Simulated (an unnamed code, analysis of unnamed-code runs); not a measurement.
# A hop of Li in Li5NbO5 (C2/m), charge −1, part 2 of 4

Aim: the barrier of one jump in Li5NbO5 (C2/m) at charge −1: V_Li hop (2.6 Å). The model is a cell of 88 host atoms with 1 Li taken out; Li is the atom that moves.

unnamed code; plane-wave PAW DFT, PBEsol; nudged elastic band between two relaxed defect structures at fixed charge in a uniform background.

So far: The starting structure; Relaxation of the start point, charge −1.

## 3. Relaxation of the end point, charge −1

Level of this step: plane-wave PAW DFT, PBEsol; relaxation of all atoms of a defect supercell at fixed charge in a uniform background (unnamed code).

The end point is relaxed in the same cell and settings, so that the two energies compare. Atoms more than 3.2 Å from the middle of the hop start where the first relaxation left them, the nearer ones on or close to their ideal places, with small random displacements.

The input, qm1.end/input.yaml:

```yaml
crystal:
  lattice:
    - [9.64854378, -4.00795932, 0.00669279]
    - [9.64854378, 4.00795932, 0.00669279]
    - [-3.7205883, 0.0, 10.93780668]
  atoms:
    - { symbol: Li, position: [0.35774474, 0.35653131, 0.17384496] }
    - { symbol: Li, position: [0.00188277, -0.00266235, 0.25173469] }
[... 4 atom lines left out ...]
    - { symbol: O, position: [0.42117347, 0.42117347, 0.34089219] }
[... 3 atom lines left out ...]
    - { symbol: Li, position: [0.35558637, 0.35558637, 0.67163026] }
[... 5 atom lines left out ...]
    - { symbol: O, position: [0.42680537, 0.42680537, 0.58691874] }
[... 1 atom line left out ...]
    - { symbol: O, position: [0.25, 0.25, 0.5] }
[... 6 atom lines left out ...]
    - { symbol: Li, position: [0.14441363, 0.64441363, 0.32836974] }
[... 5 atom lines left out ...]
    - { symbol: O, position: [0.07319463, 0.57319463, 0.41308126] }
[... 3 atom lines left out ...]
    - { symbol: Li, position: [0.346142, 0.346142, 0.429876] }
[... 1 atom line left out ...]
    - { symbol: Nb, position: [0.0, 0.5, 0.5] }
[... 2 atom lines left out ...]
    - { symbol: O, position: [0.25, 0.75, 0.5] }
    - { symbol: O, position: [0.07882653, 0.57882653, 0.65910781] }
[... 24 atom lines left out ...]
    - { symbol: Li, position: [0.8452938, 0.8452938, 0.43105463] }
[... 14 atom lines left out ...]
    - { symbol: Nb, position: [0.5, 0.5, 0.5] }
[... 4 atom lines left out ...]
    - { symbol: O, position: [0.57508732, 0.57252732, 0.91328565] }
total_charge: -1
basis:
  ecutwfc: 420
  xc_grid: 2
hamiltonian:
  xc: pbesol
kpoints:
  mp_grid: { grid: [1, 1, 1], shift: [0.25, 0.25, 0.25] }
scf:
  occupations: { method: fixed }
  max_iter: 150
output:
  forces: true
relax:
  f_tol: 0.02
  max_steps: 70
  random_displacement: { amplitude: 0.01, seed: 6596 }
```

Started as:

```sh
> dft run input.yaml --threads 32 --pin off --max-ram 84787MiB --backend cuda --events-out ev --progress --plain --runs-dir out --max-vram 78GiB
```

Numbers of over 12 decimals in the logs are rounded to 6 here.

The log of the run:

```text
[...]
Crystal: 87 atoms, lattice volume = 846.151 Å³
Basis set: ecut = 420 eV, 16581 PW (Γ), exchange–correlation on 144×144×160 points (8 copies of the dense FFT grid, shifted against one another)
Bands: 318, of which v1, the nominal top of the filled ones, is band 231 counted from 1 (230 counted from 0)
Symmetry: 1 space group operations
k-points: 1
[...]
SCF iter   1: F=—  HF=-66404.569009 eV  |F-HF|=—  |Δ(HF+E_count)|=         —  Δρ=1.74e-2  dr2=2.00e0  ethr=1.77e-3  ⟨swp⟩=5.0  Hψ=914  notcnv=0  defer=82
[...]
SCF iter   3: F=—  HF=-66404.047588 eV  |F-HF|=—  |Δ(HF+E_count)|=   4.64e-2  Δρ=2.03e-3  dr2=2.90e-2  ethr=5.11e-5  ⟨swp⟩=2.0  Hψ=362  notcnv=0  defer=67
[...]
SCF 1 converged in 8 iterations: F = -66404.042559 eV  dr2 = 4.23e-6
[...]
- { symbol: O, position: [0.264611, 0.755716, 0.498833] }
    - { symbol: O, position: [0.074109, 0.571430, 0.664949] }
    - { symbol: O, position: [0.073713, 0.572662, 0.914411] }
    - { symbol: Li, position: [0.854787, 0.354925, 0.171838] }
    - { symbol: Li, position: [0.848204, 0.340339, 0.429662] }
    - { symbol: Li, position: [0.502466, -0.000165, 0.251646] }
[...]
- { symbol: Nb, position: [0.488566, 0.010695, -0.000557] }
    - { symbol: O, position: [0.927108, 0.425535, 0.085916] }
[...]
- { symbol: Nb, position: [0.510875, -0.011337, 0.499260] }
[...]
- { symbol: Nb, position: [0.488097, 0.510717, -0.000599] }
[...]
- { symbol: Li, position: [0.844255, 0.845354, 0.931369] }
    - { symbol: Li, position: [0.499068, 0.501617, 0.747719] }
    - { symbol: Li, position: [0.658566, 0.645890, 0.566215] }
    - { symbol: Li, position: [0.642164, 0.642983, 0.825505] }
    - { symbol: Nb, position: [0.511032, 0.486228, 0.500736] }
[...]
- { symbol: O, position: [0.925366, 0.917185, 0.841867] }
    - { symbol: O, position: [0.760324, 0.753955, 0.504198] }
    - { symbol: O, position: [0.580158, 0.577570, 0.660049] }
    - { symbol: O, position: [0.572873, 0.572986, 0.912150] }
```

Elapsed: 5.5 s, on 1 × NVIDIA GB200 with 32 threads of Arm Neoverse V2, shared host; peak memory 1.3 GiB; 28 s of CPU time.

Step by step:

| step | energy less that of the first step (eV) | largest force component (eV/Å) |
| --- | --- | --- |
| 1 | 0.0000 | 2.6831 |
| 5 | -1.0426 | 0.0368 |
| 9 | -1.0541 | 0.0059 |

The atoms that moved most (Å, from the sites as typed, ahead of the random displacement):

| atom | dx | dy | dz | length |
| --- | --- | --- | --- | --- |
| O63 | 0.316 | 0.013 | -0.031 | 0.318 |
| O85 | 0.303 | 0.008 | -0.062 | 0.310 |
| O41 | 0.200 | -0.036 | -0.012 | 0.203 |
| O17 | 0.039 | -0.182 | 0.018 | 0.187 |
| O54 | 0.039 | 0.168 | 0.016 | 0.173 |
| O83 | 0.044 | 0.155 | 0.011 | 0.162 |
| O42 | -0.139 | -0.011 | 0.065 | 0.154 |
| O19 | 0.133 | -0.034 | 0.057 | 0.149 |

Neighbours of Li36 at the end:

| atom | distance (Å) |
| --- | --- |
| O17 | 1.963 |
| O32 | 2.027 |
| O7 | 2.066 |
| O19 | 2.095 |
| O54 | 2.107 |
| Li26 | 2.597 |
| Li58 | 2.599 |
| Li11 | 2.600 |

Numbers from this step:

* free energy: -66405.0967 eV
* r.m.s. move of the farther half of the atoms: 0.04577 Å
* largest move from the ideal geometry of this structure, a common shift of the far atoms taken out: 0.2176 Å

The relaxation gained 1.054 eV and ended with a largest force component of 0.0059 eV/Å. The end lies 0.007 eV above the start.

## 4. Nudged elastic band, charge −1

5 movable images are laid between the ends on a pair-potential path, which keeps atoms from colliding in the first guess. Each image feels the true force across the path and a spring force along it. The highest image is set to climb to the top of the path.

This step: plane-wave PAW DFT, PBEsol; nudged elastic band between two relaxed defect structures at fixed charge in a uniform background.

The input, qm1.neb/input.yaml:

```yaml
crystal:
  lattice:
    - [9.64854378, -4.00795932, 0.00669279]
    - [9.64854378, 4.00795932, 0.00669279]
    - [-3.7205883, 0.0, 10.93780668]
  atoms:
    - { symbol: Li, position: [0.35573557, 0.35875471, 0.17390491] }
    - { symbol: Li, position: [-0.00012639, -0.00043895, 0.25179464] }
    - { symbol: Li, position: [0.14932468, 0.15457566, 0.07000318] }
    - { symbol: Li, position: [0.14721234, 0.14295412, 0.33185975] }
    - { symbol: Nb, position: [-0.01300781, 0.01114911, -0.00062875] }
    - { symbol: O, position: [0.42607548, 0.42774178, 0.08495111] }
    - { symbol: O, position: [0.42736557, 0.42722987, 0.33438313] }
    - { symbol: O, position: [0.25112123, 0.25635997, -0.00503955] }
    - { symbol: O, position: [0.07790781, 0.07822907, 0.15955024] }
    - { symbol: O, position: [0.07383133, 0.07231167, 0.41389519] }
    - { symbol: Li, position: [0.35988311, 0.35554956, 0.66734229] }
    - { symbol: Li, position: [0.34157801, 0.34661769, 0.93011926] }
    - { symbol: Li, position: [-0.00024959, -1.955e-05, 0.7477012] }
    - { symbol: Li, position: [0.15935195, 0.15357693, 0.56929854] }
    - { symbol: Li, position: [0.14102722, 0.1450602, 0.8265677] }
    - { symbol: Nb, position: [0.01031551, -0.00996665, 0.49975338] }
    - { symbol: O, position: [0.43232567, 0.43113184, 0.59355562] }
    - { symbol: O, position: [0.42137633, 0.42131621, 0.84217886] }
    - { symbol: O, position: [0.24416363, 0.23804882, 0.50347] }
    - { symbol: O, position: [0.07789525, 0.07786952, 0.65903777] }
    - { symbol: O, position: [0.07187702, 0.07402464, 0.91236076] }
    - { symbol: Li, position: [0.35356209, 0.85694275, 0.17216661] }
    - { symbol: Li, position: [0.35260636, 0.84260342, 0.43408917] }
    - { symbol: Li, position: [0.00279041, 0.49816508, 0.25138275] }
    - { symbol: Li, position: [0.15055956, 0.65445079, 0.06986866] }
    - { symbol: Li, position: [0.15481639, 0.63325223, 0.33225029] }
    - { symbol: Nb, position: [-0.01299293, 0.51185875, -0.00037709] }
    - { symbol: O, position: [0.42535334, 0.92937058, 0.08709829] }
    - { symbol: O, position: [0.42112845, 0.92163578, 0.33971109] }
    - { symbol: O, position: [0.25297893, 0.75843675, 0.00123605] }
    - { symbol: O, position: [0.08067192, 0.57557143, 0.15887744] }
    - { symbol: O, position: [0.0535976, 0.58809764, 0.41198647] }
    - { symbol: Li, position: [0.36250167, 0.85160149, 0.67170597] }
    - { symbol: Li, position: [0.34232792, 0.84677315, 0.93172702] }
    - { symbol: Li, position: [0.00153017, 0.49910741, 0.74652041] }
    - { symbol: Li, position: [0.1642896, 0.6440097, 0.56272687] }
    - { symbol: Li, position: [0.14141529, 0.64400913, 0.82474504] }
    - { symbol: Nb, position: [0.01534015, 0.48747891, 0.49806212] }
    - { symbol: O, position: [0.42698332, 0.92590154, 0.58930712] }
    - { symbol: O, position: [0.42095256, 0.91993521, 0.84240195] }
    - { symbol: O, position: [0.24581628, 0.74179231, 0.49595346] }
    - { symbol: O, position: [0.08402096, 0.57554096, 0.6574114] }
    - { symbol: O, position: [0.07143429, 0.57495046, 0.91174878] }
    - { symbol: Li, position: [0.85307303, 0.35730035, 0.17209609] }
    - { symbol: Li, position: [0.84811331, 0.34775508, 0.43377306] }
    - { symbol: Li, position: [0.49792821, 0.00335772, 0.25169497] }
    - { symbol: Li, position: [0.64947848, 0.15559324, 0.0695769] }
    - { symbol: Li, position: [0.6378689, 0.15044891, 0.33198428] }
    - { symbol: Nb, position: [0.48636258, 0.01239376, -0.0005392] }
    - { symbol: O, position: [0.9270349, 0.42752863, 0.08698042] }
    - { symbol: O, position: [0.9225004, 0.42036349, 0.33964312] }
    - { symbol: O, position: [0.75332077, 0.25805174, 0.00151653] }
    - { symbol: O, position: [0.57597986, 0.0806709, 0.15878022] }
    - { symbol: O, position: [0.59245877, 0.04974266, 0.41139273] }
    - { symbol: Li, position: [0.8568215, 0.3581056, 0.67193336] }
    - { symbol: Li, position: [0.84201792, 0.34706823, 0.93178978] }
    - { symbol: Li, position: [0.49919817, 0.00049047, 0.74655527] }
    - { symbol: Li, position: [0.64822132, 0.15922671, 0.56261245] }
    - { symbol: Li, position: [0.63938105, 0.1455475, 0.82444401] }
    - { symbol: Nb, position: [0.5120822, -0.00970082, 0.49820604] }
    - { symbol: O, position: [0.93007042, 0.42382877, 0.58901957] }
    - { symbol: O, position: [0.92067848, 0.42066682, 0.84246924] }
    - { symbol: O, position: [0.74591959, 0.24001887, 0.49508596] }
    - { symbol: O, position: [0.5759499, 0.08348622, 0.65710043] }
    - { symbol: O, position: [0.57253216, 0.07356612, 0.91151841] }
    - { symbol: Li, position: [0.85379675, 0.85805752, 0.17332063] }
    - { symbol: Li, position: [0.85160075, 0.84667337, 0.42795646] }
    - { symbol: Li, position: [0.50284299, 0.50259145, 0.25255638] }
    - { symbol: Li, position: [0.64990555, 0.65524787, 0.07077763] }
    - { symbol: Li, position: [0.64780072, 0.64326425, 0.33264113] }
    - { symbol: Nb, position: [0.48703647, 0.51138469, -0.00082274] }
    - { symbol: O, position: [0.92577019, 0.92737541, 0.08578527] }
    - { symbol: O, position: [0.92351857, 0.92141197, 0.33824597] }
    - { symbol: O, position: [0.75191373, 0.75712033, -0.00153541] }
    - { symbol: O, position: [0.57832644, 0.57896111, 0.15993168] }
    - { symbol: O, position: [0.57645304, 0.57334672, 0.41606398] }
    - { symbol: Li, position: [0.85775012, 0.85272067, 0.66778462] }
    - { symbol: Li, position: [0.8415191, 0.8464374, 0.93057864] }
    - { symbol: Li, position: [0.50509479, 0.50428696, 0.74850418] }
    - { symbol: Li, position: [0.6584567, 0.65342319, 0.5703005] }
    - { symbol: Li, position: [0.64192465, 0.6454041, 0.82623787] }
    - { symbol: Nb, position: [0.5083946, 0.48755886, 0.4977909] }
    - { symbol: O, position: [0.92822009, 0.92582661, 0.58708852] }
    - { symbol: O, position: [0.92062491, 0.92113435, 0.84106022] }
    - { symbol: O, position: [0.74467101, 0.74053947, 0.51005278] }
    - { symbol: O, position: [0.58146737, 0.578089, 0.65840207] }
    - { symbol: O, position: [0.57307816, 0.57475071, 0.91334561] }
total_charge: -1
basis:
  ecutwfc: 420
  xc_grid: 2
hamiltonian:
  xc: pbesol
kpoints:
  mp_grid: { grid: [1, 1, 1], shift: [0.25, 0.25, 0.25] }
scf:
  occupations: { method: fixed }
  max_iter: 150
output:
  forces: true
neb:
  images: 5
  f_tol: 0.04
  climbing: true
  initial_path: idpp
  max_iterations: 45
  order_check: false
  final_atoms:
    - { symbol: Li, position: [0.35256359, 0.35858327, 0.17327452] }
    - { symbol: Li, position: [0.00175622, 0.0001912, 0.25302854] }
[... 4 atom lines left out ...]
    - { symbol: O, position: [0.41642682, 0.42506155, 0.34262337] }
[... 3 atom lines left out ...]
    - { symbol: Li, position: [0.34872719, 0.36280857, 0.66719137] }
[... 5 atom lines left out ...]
    - { symbol: O, position: [0.45009242, 0.40852808, 0.58873585] }
[... 1 atom line left out ...]
    - { symbol: O, position: [0.26044503, 0.25567214, 0.50531989] }
[... 6 atom lines left out ...]
    - { symbol: Li, position: [0.14333045, 0.63976799, 0.33043915] }
[... 5 atom lines left out ...]
    - { symbol: O, position: [0.06887832, 0.56856541, 0.4064632] }
[... 3 atom lines left out ...]
    - { symbol: Li, position: [0.34029345, 0.35272044, 0.43762874] }
[... 1 atom line left out ...]
    - { symbol: Nb, position: [0.01160133, 0.49252428, 0.50147791] }
[... 2 atom lines left out ...]
    - { symbol: O, position: [0.26285868, 0.75772832, 0.49904088] }
    - { symbol: O, position: [0.07235667, 0.57344299, 0.66515675] }
[... 15 atom lines left out ...]
    - { symbol: Li, position: [0.65303198, 0.14923189, 0.57219646] }
[... 23 atom lines left out ...]
    - { symbol: Nb, position: [0.50927951, 0.48824029, 0.50094416] }
[... 4 atom lines left out ...]
    - { symbol: O, position: [0.5711206, 0.57499845, 0.9123575] }
```

The log of the run:

```text
[...]
Warning: neb: disabling space-group detection — the band's intermediate images generally break the endpoint symmetry, so the full k-mesh is solved, and no spatial operation symmetrises the density, except that a semilocal band can use its path's symmetry [...]
[...]
parallel-image band execution: 3 concurrent image workers
NEB image 0
[...]
Crystal: 87 atoms, lattice volume = 846.151 Å³
Basis set: ecut = 420 eV, 16581 PW (Γ), exchange–correlation on 144×144×160 points (8 copies of the dense FFT grid, shifted against one another)
Bands: 318, of which v1, the nominal top of the filled ones, is band 231 counted from 1 (230 counted from 0)
Symmetry: 1 space group operations
k-points: 1
[...]
SCF iter   1: F=—  HF=-66405.627551 eV  |F-HF|=—  |Δ(HF+E_count)|=         —  Δρ=1.73e-2  dr2=1.99e0  ethr=1.77e-3  ⟨swp⟩=5.0  Hψ=912  notcnv=0  defer=84
[...]
SCF iter   2: F=—  HF=-66405.152072 eV  |F-HF|=—  |Δ(HF+E_count)|=   4.75e-1  Δρ=5.14e-3  dr2=2.25e-1  ethr=4.30e-4  ⟨swp⟩=2.0  Hψ=464  notcnv=0  defer=82
[...]
SCF iter  11: F=-66405.103473 eV  HF=-66405.103473 eV  |F-HF|=2.70e-8  |Δ(HF+E_count)|=   4.82e-9  Δρ=1.33e-6  dr2=2.00e-8  ethr=2.16e-11  ⟨swp⟩=2.0  Hψ=878  notcnv=0
SCF 1 converged in 11 iterations: F = -66405.103473 eV  dr2 = 2.00e-8
[...]
NSCF: frozen V_eff on 1 k-points
NEB image 6
[...]
SCF 2 converged in 11 iterations: F = -66405.096681 eV  dr2 = 1.95e-8
[...]
NEB end point (image 0): max|allowed force component| = 1.538e-2 eV/Å (the criterion of neb.relax_end_points is 1.000e-2)
NEB end point (image 6): max|allowed force component| = 5.932e-3 eV/Å (the criterion of neb.relax_end_points is 1.000e-2)
NEB image 1
[...]
SCF 3 converged in 11 iterations: F = -66404.843952 eV  dr2 = 2.31e-8
NEB image 2
[...]
SCF 4 converged in 11 iterations: F = -66404.354287 eV  dr2 = 2.92e-8
NEB image 3
[...]
SCF 5 converged in 11 iterations: F = -66404.111508 eV  dr2 = 3.06e-8
[...]
SCF 12 converged in 8 iterations: F = -66404.923777 eV  dr2 = 6.68e-8
[...]
SCF 19 converged in 9 iterations: F = -66404.674390 eV  dr2 = 3.89e-8
[...]
SCF 26 converged in 8 iterations: F = -66404.687415 eV  dr2 = 4.63e-8
[...]
SCF 33 converged in 7 iterations: F = -66405.003462 eV  dr2 = 5.08e-8
[...]
SCF 40 converged in 7 iterations: F = -66404.528967 eV  dr2 = 7.12e-8
[...]
SCF 47 converged in 8 iterations: F = -66404.990300 eV  dr2 = 5.03e-8
[...]
SCF 54 converged in 8 iterations: F = -66404.725761 eV  dr2 = 1.76e-8
[...]
SCF 61 converged in 8 iterations: F = -66404.739425 eV  dr2 = 2.20e-8
[...]
SCF 68 converged in 8 iterations: F = -66404.998506 eV  dr2 = 3.99e-8
[...]
SCF 75 converged in 7 iterations: F = -66404.565690 eV  dr2 = 5.33e-8
[...]
SCF 82 converged in 7 iterations: F = -66405.031348 eV  dr2 = 3.10e-8
[...]
SCF 89 converged in 7 iterations: F = -66404.767680 eV  dr2 = 8.80e-9
[...]
SCF 96 converged in 7 iterations: F = -66404.769720 eV  dr2 = 4.84e-8
[...]
SCF 103 converged in 7 iterations: F = -66405.026931 eV  dr2 = 5.56e-8
[...]
SCF 110 converged in 7 iterations: F = -66404.575506 eV  dr2 = 1.79e-8
[...]
SCF 117 converged in 6 iterations: F = -66405.037077 eV  dr2 = 6.56e-8
[...]
SCF 124 converged in 7 iterations: F = -66404.772613 eV  dr2 = 4.04e-8
[...]
SCF 131 converged in 7 iterations: F = -66404.775814 eV  dr2 = 8.79e-9
[...]
SCF 138 converged in 7 iterations: F = -66405.038542 eV  dr2 = 7.14e-9
[...]
SCF 145 converged in 6 iterations: F = -66404.579651 eV  dr2 = 7.68e-8
[...]
SCF 152 converged in 6 iterations: F = -66405.032801 eV  dr2 = 7.89e-8
[...]
- { symbol: O, position: [0.079550, 0.577245, 0.155375] }
    - { symbol: O, position: [0.041663, 0.589348, 0.401974] }
    - { symbol: Li, position: [0.357632, 0.853457, 0.668273] }
    - { symbol: Li, position: [0.343235, 0.845998, 0.931924] }
    - { symbol: Li, position: [0.008623, 0.490939, 0.745504] }
    - { symbol: Li, position: [0.251741, 0.500688, 0.499000] }
    - { symbol: Li, position: [0.143614, 0.640838, 0.821282] }
    - { symbol: Nb, position: [-0.017905, 0.514615, 0.498305] }
    - { symbol: O, position: [0.424044, 0.930307, 0.588147] }
    - { symbol: O, position: [0.420587, 0.921375, 0.842455] }
    - { symbol: O, position: [0.262434, 0.751639, 0.503375] }
    - { symbol: O, position: [0.094444, 0.561092, 0.652925] }
    - { symbol: O, position: [0.072313, 0.572852, 0.909968] }
    - { symbol: Li, position: [0.853498, 0.354637, 0.171006] }
    - { symbol: Li, position: [0.849643, 0.338870, 0.430530] }
    - { symbol: Li, position: [0.504604, -0.002541, 0.252361] }
    - { symbol: Li, position: [0.651036, 0.155311, 0.070883] }
    - { symbol: Li, position: [0.640252, 0.148660, 0.334680] }
    - { symbol: Nb, position: [0.486625, 0.012699, -0.000303] }
    - { symbol: O, position: [0.926931, 0.426169, 0.085519] }
    - { symbol: O, position: [0.917608, 0.420287, 0.339139] }
    - { symbol: O, position: [0.753038, 0.255184, -0.000265] }
    - { symbol: O, position: [0.577278, 0.081211, 0.160575] }
    - { symbol: O, position: [0.591492, 0.051101, 0.413708] }
    - { symbol: Li, position: [0.861181, 0.354116, 0.672097] }
    - { symbol: Li, position: [0.842961, 0.345590, 0.931175] }
    - { symbol: Li, position: [0.501620, 5.878628973227107e-5, 0.745928] }
    - { symbol: Li, position: [0.651330, 0.150426, 0.568504] }
    - { symbol: Li, position: [0.643741, 0.142409, 0.826036] }
    - { symbol: Nb, position: [0.484246, 0.017173, 0.497798] }
    - { symbol: O, position: [0.928449, 0.422431, 0.587223] }
    - { symbol: O, position: [0.922775, 0.419030, 0.841416] }
    - { symbol: O, position: [0.757565, 0.248436, 0.479554] }
    - { symbol: O, position: [0.572860, 0.084357, 0.659279] }
    - { symbol: O, position: [0.574041, 0.072923, 0.913359] }
    - { symbol: Li, position: [0.852048, 0.859416, 0.172888] }
    - { symbol: Li, position: [0.851191, 0.847783, 0.431439] }
    - { symbol: Li, position: [0.495312, 0.507187, 0.254843] }
    - { symbol: Li, position: [0.651409, 0.655070, 0.069874] }
    - { symbol: Li, position: [0.641711, 0.644331, 0.328339] }
    - { symbol: Nb, position: [0.489139, 0.510022, 0.001096] }
    - { symbol: O, position: [0.926513, 0.926925, 0.086287] }
    - { symbol: O, position: [0.930083, 0.913333, 0.340260] }
    - { symbol: O, position: [0.750365, 0.755380, -0.001157] }
    - { symbol: O, position: [0.578835, 0.578681, 0.159591] }
    - { symbol: O, position: [0.574239, 0.576003, 0.413318] }
    - { symbol: Li, position: [0.861230, 0.850204, 0.665080] }
    - { symbol: Li, position: [0.843081, 0.845571, 0.929802] }
    - { symbol: Li, position: [0.507002, 0.504526, 0.750869] }
    - { symbol: Li, position: [0.653812, 0.659006, 0.569715] }
    - { symbol: Li, position: [0.642439, 0.647372, 0.828179] }
    - { symbol: Nb, position: [0.521793, 0.482765, 0.501707] }
    - { symbol: O, position: [0.911108, 0.947136, 0.586493] }
    - { symbol: O, position: [0.923361, 0.917788, 0.840346] }
    - { symbol: O, position: [0.744509, 0.748720, 0.518845] }
    - { symbol: O, position: [0.585697, 0.577439, 0.660797] }
    - { symbol: O, position: [0.573441, 0.574251, 0.914134] }
```

Elapsed: 40 s, on 1 × NVIDIA GB200 with 32 threads; peak memory 2.1 GiB.

The path, image by image:

| image | path (Å) | energy (eV) | Li36: x, y, z (Å) |
| --- | --- | --- | --- |
| 0 | 0.000 | 0.0000 | 5.705, 1.923, 6.160 |
| 1 | 0.528 | 0.0621 | 5.626, 1.712, 6.055 |
| 2 | 1.056 | 0.3256 | 5.495, 1.359, 5.797 |
| 3 | 1.584 | 0.5236 | 5.403, 0.998, 5.463 |
| 4 | 2.116 | 0.3291 | 5.284, 0.628, 5.140 |
| 5 | 2.649 | 0.0707 | 5.135, 0.272, 4.891 |
| 6 | 3.182 | 0.0068 | 5.058, 0.050, 4.791 |

Read from the output:

- free energy: -66404.5798 eV
- barrier forward: 0.5236 eV
- barrier backward: 0.5168 eV
- end less start: 0.006792 eV
- hop length: 2.408 Å

(Part 2 of 4 ends here.)

[Logs are printed without paths, hosts, clocks, repeated set-up lines and the standing remarks that a program may print on its own settings, such as how far it seeks lower states.]

[Hosts, paths, dates, database ids (printed as entryN), source tags and the programs' standing remarks are cut or masked in the printed files.]
